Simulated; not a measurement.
# Ba2Sn (model cell, started as cuprite): following an unstable mode, part 2 of 2

Which phase does Ba2Sn (model cell, started as cuprite) fall into along its unstable mode, and how much energy does it gain?

DFT PBEsol, scalar-relativistic, plane waves, PAW.

So far. Step 4 (The mode frozen in, largest atomic shift 0.6 Å): The run ends at a pressure of -1.43 GPa, with forces up to 0.24 eV/Å. Step 5 (Energy along the mode, all amplitudes (two of the runs …): The lowest of the steps tried is the last one, at 0.6 Å, 134 meV/atom below the parent; the bottom of the well need not coincide with a step.

The structure was built from a prototype and need not be the compound's stable phase.

### Step 6. Relaxation from the frozen mode

Starting from the lowest point found, all atoms and the cell are let go, so that strain and other modes of the same symmetry can join in.

input.yaml

```yaml
crystal:
  lattice:
    - [7.4793971907, 0.0, 0.0]
    - [0.0, 7.4793971907, 0.0]
    - [0.0, 0.0, 7.4793971907]
  atoms:
    - { symbol: Sn, position: [0.0802203687, 0.0, 0.0] }
    - { symbol: Sn, position: [0.5802203687, 0.5, 0.5] }
    - { symbol: Ba, position: [0.2153274303, 0.2983772893, 0.2983772893] }
    - { symbol: Ba, position: [0.7153274303, 0.7983772893, 0.2016227107] }
    - { symbol: Ba, position: [0.7153274303, 0.2016227107, 0.7983772893] }
    - { symbol: Ba, position: [0.2153274303, 0.7016227107, 0.7016227107] }
kpoints:
  mp_grid: { grid: [4, 4, 4] }
hamiltonian:
  xc: pbesol
scf:
  occupations: { method: methfessel_paxton, width: 0.15 }
output:
  forces: true
  stress: true
  eigenvalues: true
relax:
  adjacent_minimum: "off"
  f_tol: 0.002
  max_steps: 120
  cell: { stress_tol: 0.03 }
```

Launch:

```console
$ dft run input.yaml --threads 8 --pin off --max-ram 14336MiB --backend cpu --events-out ev --progress --plain --runs-dir out
```

Numbers of over 12 decimals in the logs are rounded to 6 here.

The log of the run:

```text
[...]
Crystal: 6 atoms, lattice volume = 418.408 Å³
Basis set: ecut = 420 eV, 8217 PW (Γ), exchange–correlation on 100×100×100 points (8 copies of the dense FFT grid, shifted against one another)
Bands: 41, of which v1, the nominal top of the filled ones, is band 34 counted from 1 (33 counted from 0)
Symmetry: 8 space group operations
[...]
k-points: 18 of 64 (time reversal used)
[...]
SCF iter   1: F=—  HF=-35350.024081 eV  |F-HF|=—  |Δ(HF+E_count)|=         —  Δρ=2.05e-3  dr2=3.11e-2  ethr=1.77e-3  ⟨swp⟩=10.5  Hψ=3739  notcnv=0
[...]
SCF iter   8: F=-35350.019276 eV  HF=-35350.019276 eV  |F-HF|=2.06e-9  |Δ(HF+E_count)|=   2.27e-8  S|Δr|=    0.00e0  Δρ=7.97e-7  dr2=6.45e-9  ethr=1.47e-10  ⟨swp⟩=11.8  Hψ=3959  notcnv=0
SCF 1 converged in 8 iterations: F = -35350.019276 eV  dr2 = 6.45e-9
[...]
relax step   1: F+E_penalty+E_count = -35350.01927585 eV  Δ(F+E_penalty+E_count) = +0.000e0 eV  max|allowed force component| = 2.376e-1 eV/Å  Δτ_max = 0.0000 Å  P = -1.429 GPa  Ω = 418.408 Å³  (8 SCF iters, dr2 threshold 1.00e-7 eV, accepted)
Crystal: 6 atoms, lattice volume = 386.559 Å³
Basis set: ecut = 420 eV, 7511 PW (Γ), exchange–correlation on 100×100×100 points (8 copies of the dense FFT grid, shifted against one another)
[...]
iter 1 solved again at ethr=3.90e-4 eV; its pass at ethr=3.10e-3 eV (dr2=2.65e-1 eV) is discarded
[...]
SCF iter   8: F=-35350.583945 eV  HF=-35350.583945 eV  |F-HF|=3.05e-8  |Δ(HF+E_count)|=   8.57e-9  S|Δr|=    0.00e0  Δρ=5.56e-6  dr2=3.68e-7  ethr=8.82e-10  ⟨swp⟩=10.8  Hψ=4654  notcnv=0
SCF 2 converged in 8 iterations: F = -35350.583945 eV  dr2 = 3.68e-7
relax step   2: F+E_penalty+E_count = -35350.58394500 eV  Δ(F+E_penalty+E_count) = -5.647e-1 eV  max|allowed force component| = 4.840e-1 eV/Å  Δτ_max = 0.1283 Å  P = -1.232 GPa  Ω = 386.559 Å³  energy of the carried Pulay correction = +6.101e-4 eV  (8 SCF iters, dr2 threshold 6.00e-7 eV, accepted)
Crystal: 6 atoms, lattice volume = 363.239 Å³
Basis set: ecut = 420 eV, 7167 PW (Γ), exchange–correlation on 100×100×100 points (8 copies of the dense FFT grid, shifted against one another)
[...]
SCF iter   8: F=-35351.159292 eV  HF=-35351.159292 eV  |F-HF|=2.95e-8  |Δ(HF+E_count)|=   9.92e-8  S|Δr|=    0.00e0  Δρ=4.67e-6  dr2=1.43e-7  ethr=8.82e-10  ⟨swp⟩=10.5  Hψ=4615  notcnv=0
SCF 3 converged in 8 iterations: F = -35351.159292 eV  dr2 = 1.43e-7
relax step   3: F+E_penalty+E_count = -35351.15929211 eV  Δ(F+E_penalty+E_count) = -5.753e-1 eV  max|allowed force component| = 6.118e-1 eV/Å  Δτ_max = 0.1396 Å  P = -1.051 GPa  Ω = 363.239 Å³  energy of the carried Pulay correction = +1.088e-3 eV  (8 SCF iters, dr2 threshold 6.00e-7 eV, accepted)
[... from here on, the SCF cycles and remarks between the steps are left out ...]
relax step   4: F+E_penalty+E_count = -35351.77604340 eV  Δ(F+E_penalty+E_count) = -6.168e-1 eV  max|allowed force component| = 6.173e-1 eV/Å  Δτ_max = 0.1600 Å  P = -0.809 GPa  Ω = 342.594 Å³  energy of the carried Pulay correction = +1.537e-3 eV  (8 SCF iters, dr2 threshold 6.00e-7 eV, accepted)
relax step   5: F+E_penalty+E_count = -35352.24524080 eV  Δ(F+E_penalty+E_count) = -4.692e-1 eV  max|allowed force component| = 2.143e-1 eV/Å  Δτ_max = 0.1950 Å  P = -0.470 GPa  Ω = 326.812 Å³  energy of the carried Pulay correction = +1.896e-3 eV  (8 SCF iters, dr2 threshold 6.00e-7 eV, accepted)
relax step   6: F+E_penalty+E_count = -35352.21692353 eV  Δ(F+E_penalty+E_count) = +2.832e-2 eV  max|allowed force component| = 2.324e-1 eV/Å  Δτ_max = 0.0906 Å  P = +1.496 GPa  Ω = 303.313 Å³  energy of the carried Pulay correction = +2.460e-3 eV  (8 SCF iters, dr2 threshold 6.00e-7 eV, rejected (line search))
relax step   7: F+E_penalty+E_count = -35352.31442700 eV  Δ(F+E_penalty+E_count) = -6.919e-2 eV  max|allowed force component| = 1.056e-1 eV/Å  Δτ_max = 0.0399 Å  P = -0.128 GPa  Ω = 326.521 Å³  energy of the carried Pulay correction = +1.903e-3 eV  (12 SCF iters, accepted)
relax step   8: F+E_penalty+E_count = -35352.32610293 eV  Δ(F+E_penalty+E_count) = -1.168e-2 eV  max|allowed force component| = 5.177e-2 eV/Å  Δτ_max = 0.0311 Å  P = +0.044 GPa  Ω = 327.356 Å³  energy of the carried Pulay correction = +1.883e-3 eV  (6 SCF iters, dr2 threshold 6.00e-7 eV, accepted)
relax step   9: F+E_penalty+E_count = -35352.32732996 eV  Δ(F+E_penalty+E_count) = -1.227e-3 eV  max|allowed force component| = 4.240e-2 eV/Å  Δτ_max = 0.0348 Å  P = +0.033 GPa  Ω = 328.994 Å³  energy of the carried Pulay correction = +1.845e-3 eV  (7 SCF iters, dr2 threshold 1.67e-7 eV, accepted)
relax step  10: F+E_penalty+E_count = -35352.32932448 eV  Δ(F+E_penalty+E_count) = -1.995e-3 eV  max|allowed force component| = 3.567e-3 eV/Å  Δτ_max = 0.0149 Å  P = -0.013 GPa  Ω = 329.437 Å³  energy of the carried Pulay correction = +1.835e-3 eV  (5 SCF iters, dr2 threshold 1.12e-7 eV, accepted)
relax step  11: F+E_penalty+E_count = -35352.32935096 eV  Δ(F+E_penalty+E_count) = -2.648e-5 eV  max|allowed force component| = 6.447e-5 eV/Å  Δτ_max = 0.0014 Å  P = -0.001 GPa  Ω = 329.298 Å³  energy of the carried Pulay correction = +1.838e-3 eV  (6 SCF iters, dr2 threshold 7.95e-10 eV, accepted)
Basis set: ecut = 420 eV, 6419 PW (Γ), exchange–correlation on 80×108×108 points (8 copies of the dense FFT grid, shifted against one another)
[...]
SCF iter   5: F=-35352.328618 eV  HF=-35352.328618 eV  |F-HF|=7.28e-12  |Δ(HF+E_count)|=  2.91e-11  S|Δr|=    0.00e0  Δρ=3.32e-8  dr2=6.53e-12  ethr=1.00e-12  ⟨swp⟩=8.3  Hψ=4210  notcnv=0
SCF 12 converged in 5 iterations: F = -35352.328618 eV  dr2 = 6.53e-12
relax step  12: F+E_penalty+E_count = -35352.32861770 eV  Δ(F+E_penalty+E_count) = +7.333e-4 eV  max|allowed force component| = 4.243e-5 eV/Å  Δτ_max = 0.0000 Å  P = -0.003 GPa  Ω = 329.298 Å³  stress off target by 7.37e-3 GPa  SCF on the basis re-selected at this cell (its energy is not comparable with the rows above)  (5 SCF iters)
basis re-selected at this cell: Δ(F+E_penalty+E_count) = +7.333e-4 eV, ΔP = -0.001 GPa vs the last step (what re-selecting the basis moved, of the pressure what is left beyond the Pulay correction that the steps carried, after the strain that the cell walked since its last selection, with what the two solves' SCF thresholds leave and, on support functions, any second-order correction that the steps lacked; it is no measure of the basis error at this ecutwfc). The dense FFT grid was sized anew with the basis: this SCF ran on 40×54×54 points, the steps before it on 50×50×50, so part of this shift can come from that change (see relax.cell in the input reference). [rest of the remark cut]
SCF converged after 5 iterations
[...]
Free energy (F): -35352.328618 eV
[...]
Internal energy: -35352.344552 eV  (E = F + TS)
E sigma→0 (E₀):  -35352.332601 eV
Entropy (-TS):   0.015934 eV (2.656 meV/atom)
Fermi energy:    5.527151 eV
Step filling:    the computed levels leave a gap of 0.1027 eV = 0.7 smearing widths at the electron count; against every level under it full and every level over it empty, smearing changes F+E_penalty+E_count by +5.349 meV and its σ→0 estimate by +1.366 meV
[...]
--- Forces (eV/Å), atoms counted from 1 ---
  atom   1  Sn     0.00004238    -0.00000000     0.00000000
  atom   2  Sn     0.00004238    -0.00000000     0.00000000
  atom   3  Ba    -0.00002127     0.00002464     0.00002464
  atom   4  Ba    -0.00002127     0.00002464    -0.00002464
  atom   5  Ba    -0.00002127    -0.00002464     0.00002464
  atom   6  Ba    -0.00002127    -0.00002464    -0.00002464
  max |Σ_I F_I| component: 3.33e-7 eV/Å
--- Stress (GPa, compression-positive) ---
       -0.007366      -0.000000      -0.000000
       -0.000000      -0.000088       0.000000
       -0.000000       0.000000      -0.000088
  P = ⅓ Tr σ = -0.0025 GPa (-0.025 kbar)
--- Band table (eV; the first three rows and the last of 18) ---
  k-point 0: bands = [... 30 lower, 4.4145, 4.9566, 5.3903, 5.3903, 5.5801, 6.3098, 6.3756, 6.8967, ... 3 higher]
  k-point 1: bands = [... 30 lower, 4.5374, 4.7395, 5.1321, 5.3259, 5.7300, 6.3255, 6.4292, 6.8969, ... 3 higher]
  k-point 2: bands = [... 30 lower, 4.7481, 4.7481, 4.8775, 4.8775, 6.2231, 6.2231, 6.7094, 6.7094, ... 3 higher]
  k-point 17: bands = [... 30 lower, 4.6054, 4.6054, 5.3331, 5.3331, 6.4109, 6.4109, 6.6680, 6.6680, ... 3 higher]
--- Relaxed structure (11 steps of the walk, 10 accepted, 1 SCFs on fresh bases) ---
  F+E_penalty+E_count = -35352.32861770 eV   max|allowed force component| = 4.243e-5 eV/Å   (the final SCF, on the basis selected at the relaxed cell)
  cell:  # Å, volume = 329.2977 Å³
    - [5.748051, 0, 0.0]
    - [0, 7.568923, 0]
    - [0.0, 0, 7.568923]
  atoms:
    - { symbol: Sn, position: [0.170291, 0, 0] }
    - { symbol: Sn, position: [0.670291, 0.500000, 0.500000] }
    - { symbol: Ba, position: [0.170292, 0.317546, 0.317546] }
    - { symbol: Ba, position: [0.670292, 0.817546, 0.182454] }
    - { symbol: Ba, position: [0.670292, 0.182454, 0.817546] }
    - { symbol: Ba, position: [0.170292, 0.682454, 0.682454] }
```

Run time: 2.4 min. Hardware: 8 threads of Arm Neoverse N1, shared host; peak memory 1.2 GiB; 13 min of CPU time.

The steps of the relaxation:

```csv
step,energy less that of the first step (eV),largest force component (eV/Å),pressure (GPa),volume (Å³)
1,0.0000,0.2376,-1.43,418.41
2,-0.5647,0.4840,-1.23,386.56
3,-1.1400,0.6118,-1.05,363.24
4,-1.7568,0.6173,-0.81,342.59
5,-2.2260,0.2143,-0.47,326.81
6,-2.1976,0.2324,1.50,303.31
7,-2.2952,0.1056,-0.13,326.52
8,-2.3068,0.0518,0.04,327.36
9,-2.3081,0.0424,0.03,328.99
10,-2.3100,0.0036,-0.01,329.44
11,-2.3101,0.0001,0.00,329.30
12*,-2.3093,0.0000,0.00,329.30
```

Relaxation steps marked * repeat the geometry before them on a plane-wave basis chosen anew for their cell, so energy and pressure can jump there. Relaxation step 6 was tried and not accepted.

Forces are held to the 8 operations that the run works with; a distortion that breaks them can't arise in this run.

```csv
cell as run,before,after,change
a (Å),7.479,5.748,-23.1 %
b (Å),7.479,7.569,+1.2 %
c (Å),7.479,7.569,+1.2 %
volume (Å³/atom),69.73,54.88,-21.3 %
```

The atoms that moved most (Å, as changes of fractional coordinates times the final cell):

```csv
atom,dx,dy,dz,length
Sn2,0.518,0.000,0.000,0.518
Sn1,0.518,0.000,0.000,0.518
Ba3,-0.259,0.145,0.145,0.330
Ba4,-0.259,0.145,-0.145,0.330
Ba5,-0.259,-0.145,0.145,0.330
Ba6,-0.259,-0.145,-0.145,0.330
```

This step gave:

```
pressure          : -0.002514 GPa
volume per atom   : 54.88 Å³
gap on the k-mesh : 0.1027 eV
```

The distorted start has space group P4_2nm; the relaxation ends in P4_2/mnm.

### Step 7. Modes of the new phase

A relaxed structure may still be a saddle point, so its zone-centre modes are computed. No field response is asked.

input.yaml

```yaml
crystal:
  lattice:
    - [5.748050646, 0.0, 0.0]
    - [0.0, 7.5689229271, 0.0]
    - [0.0, 0.0, 7.5689229271]
  atoms:
    - { symbol: Sn, position: [0.170290519, 0.0, 0.0] }
    - { symbol: Sn, position: [0.670290519, 0.5, 0.5] }
    - { symbol: Ba, position: [0.1702923551, 0.3175460399, 0.3175460399] }
    - { symbol: Ba, position: [0.6702923551, 0.8175460399, 0.1824539601] }
    - { symbol: Ba, position: [0.6702923551, 0.1824539601, 0.8175460399] }
    - { symbol: Ba, position: [0.1702923551, 0.6824539601, 0.6824539601] }
kpoints:
  mp_grid: { grid: [4, 4, 4] }
hamiltonian:
  xc: pbesol
scf:
  occupations: { method: methfessel_paxton, width: 0.15 }
output:
  eigenvalues: true
phonons:
  method: dfpt
```

The log of the run:

```text
Warning: the atoms were moved onto the symmetric positions of the space group found under crystal.symmetry.tolerance 1.0e-5 (fractional; no operation is sought that the atoms, as they stand in a round, miss by more than twice it, and no atom is moved by as much as it), and the run uses the moved positions. Before a round's move an operation carried an atom to 1.41e-5 Å from where it should land, the largest such dist [...]
Warning: crystal.symmetry: narrowed to the stabiliser of the run's FFT grids — unitary ops 16 → 8. A phonons.method: dfpt run fills in the rows of the dynamical matrix that it does not solve by its symmetry operations, which is exact only for operations that map its FFT grids onto themselves: filled in by any other, the frequencies could depend on the order in which like atoms are typed, or, by more than the grids' own error, on where the crystal sits among the grids' points. Excluded: 8 operations. The run can therefore solve more perturbations, solve them on more k-points, or both, and cost more. [rest of the remark cut]
[...]
Crystal: 6 atoms, lattice volume = 329.298 Å³
Basis set: ecut = 420 eV, 6419 PW (Γ), exchange–correlation on 80×108×108 points (8 copies of the dense FFT grid, shifted against one another)
Bands: 41, of which v1, the nominal top of the filled ones, is band 34 counted from 1 (33 counted from 0)
Symmetry: 16 space group operations
k-points: 36 of 64 (irreducible under 1 space group operation, time reversal used)
[...]
SCF iter   1: F=—  HF=-35352.335780 eV  |F-HF|=—  |Δ(HF+E_count)|=         —  Δρ=2.45e-3  dr2=4.20e-2  ethr=1.77e-3  ⟨swp⟩=12.2  Hψ=7889  notcnv=0
[...]
SCF iter  11: F=-35352.328618 eV  HF=-35352.328618 eV  |F-HF|=7.28e-12  |Δ(HF+E_count)|=  1.16e-10  S|Δr|=    0.00e0  Δρ=3.86e-8  dr2=7.61e-12  ethr=1.00e-12  ⟨swp⟩=11.5  Hψ=9259  notcnv=0
SCF 1 converged in 11 iterations: F = -35352.328618 eV  dr2 = 7.61e-12
[...]
SCF converged after 11 iterations
[...]
Free energy (F): -35352.328618 eV
[...]
Internal energy: -35352.344552 eV  (E = F + TS)
E sigma→0 (E₀):  -35352.332601 eV
Entropy (-TS):   0.015934 eV (2.656 meV/atom)
Fermi energy:    5.527151 eV
[...]
--- Band table (eV; the first three rows and the last of 36) ---
  k-point 0: bands = [... 30 lower, 4.4145, 4.9566, 5.3903, 5.3903, 5.5801, 6.3098, 6.3756, 6.8967, ... 3 higher]
  k-point 1: bands = [... 30 lower, 4.5374, 4.7395, 5.1321, 5.3259, 5.7300, 6.3255, 6.4293, 6.8969, ... 3 higher]
  k-point 2: bands = [... 30 lower, 4.7481, 4.7481, 4.8775, 4.8775, 6.2231, 6.2231, 6.7094, 6.7094, ... 3 higher]
  k-point 35: bands = [... 30 lower, 4.6054, 4.6054, 5.3331, 5.3331, 6.4109, 6.4109, 6.6680, 6.6680, ... 3 higher]
[...]
ASR residual: 1.378e-4 → 0.000e0 eV/Å²; symmetrization residual: 4.549e-5 eV/Å²
  The last average, over the group as it would stand without the narrowing to the FFT grids, took up to 1.971e-6 eV/Å² of the zone centre's force constants
  ASR residual per site (eV/Å²): 1.38e-4 1.38e-4 4.06e-5 4.06e-5 4.06e-5 4.06e-5
[...]
non-analytic LO–TO correction: not included (Born effective charges unavailable; polar crystals: no LO–TO splitting at Γ)
```

Run time: 1.9 min. Hardware: 8 threads; peak memory 2.5 GiB.

This step gave:

```
sum-rule residual before enforcement                    : 1.38e-4 eV/Å²
point group                                             : 4/mmm
highest optical mode at the zone centre (no LO-TO term) : 114.9 cm⁻¹
lowest optical zone-centre mode                         : -19.7 cm⁻¹
```

Patterns of degenerate modes are one choice out of their space. The modes at Γ (shares of kinetic energy by element, %) (negative means imaginary):

```csv
mode,frequency (cm⁻¹),symmetry,Sn %,Ba %
1,-19.7,B1g,0,100
2,0.0,acoustic,30,70
3,0.0,acoustic,30,70
4,0.0,acoustic,30,70
5,5.9,Eu,29,71
6,5.9,Eu,29,71
7,38.1,A2g,0,100
8,47.0,B1u,40,60
9,73.2,Eg,0,100
10,73.2,Eg,0,100
11,79.3,Eu,82,18
12,79.3,Eu,82,18
13,92.7,A1g,0,100
14,103.3,B2g,0,100
15,106.5,B1u,60,40
16,107.1,Eu,59,41
17,107.1,Eu,59,41
18,114.9,A2u,70,30
```

Displacements in mode 1 (-19.7 cm⁻¹), the largest set to 1:
```
Sn1  0.00  0.00  0.00
Sn2  0.00  0.00  0.00
Ba3  0.00 -1.00  1.00
Ba4  0.00 -1.00 -1.00
Ba5  0.00  1.00  1.00
Ba6  0.00  1.00 -1.00
```

Displacements in mode 8 (47.0 cm⁻¹), the largest set to 1:
```
Sn1  1.00  0.00  0.00
Sn2 -1.00  0.00  0.00
Ba3 -0.80  0.00  0.00
Ba4  0.80  0.00  0.00
Ba5  0.80  0.00  0.00
Ba6 -0.80  0.00  0.00
```

Before it was imposed, the acoustic sum rule was missed by 1.4e-4 eV/Å². Small misses are needed for a sound result but don't prove that mesh and cutoff are converged. The lowest optical mode is imaginary, 19.7i cm⁻¹, so the energy falls along it.

### Step 8. Results

```
unstable mode of the parent                                                      : q = (0, 0, 0), 57i cm⁻¹
depth at the lowest point sampled                                                : 134 meV/atom
largest atomic shift at that point                                               : 0.6 Å
space group reached (within 0.01 Å)                                              : P4_2/mnm
energy gained over the parent (first relaxation, on the mesh of the frozen mode) : 519 meV/atom
volume per atom, phase reached                                                   : 54.9 Å³
gap on the k-mesh, phase reached                                                 : 0.103 eV
lowest optical zone-centre mode, phase reached                                   : -19.7 cm⁻¹
highest optical mode at the zone centre (no LO-TO term), phase reached           : 115 cm⁻¹
```

**Reading.** Along this mode the structure falls into P4_2/mnm, 519 meV/atom below the parent. At the parent's cell the well is 133.5 meV/atom deep on the steps tried, with its lowest point at a shift of 0.6 Å. That is the last step tried, so the steps alone don't bracket the bottom of the well. Relaxing atoms and cell changes the gain by +385.00 meV/atom against the lowest step (energies at zero smearing). Most of the total comes from this relaxation. The new phase still has an imaginary mode at the zone centre of its cell, so it is a saddle point on the way to a lower structure. Of the 3 patterns followed to their end from this parent, this one ends 186 meV/atom above the lowest, P4/nmm. Each path keeps the symmetry of its pattern, so a lower phase may lie along a pattern not tried. The q mesh is too sparse to interpolate, so only the solved wavevectors are given. With no gap, or one that is small against the smearing, the frequencies hang on the k mesh and the smearing, most of all near Kohn anomalies. The volume moved by more than a tenth on the k mesh of the start, so the energy gain is rough. Spin-orbit coupling is left out, which can matter for the heavy elements here. The starting cell was built on a prototype and not taken from a measurement, so the phase need not exist.

[Logs are printed without paths, hosts, clocks, repeated set-up lines and the standing remarks that a program may print on its own settings, such as how far it seeks lower states.]

[Hosts, paths, dates, database ids (printed as entryN), source tags and the programs' standing remarks are cut or masked in the printed files.]
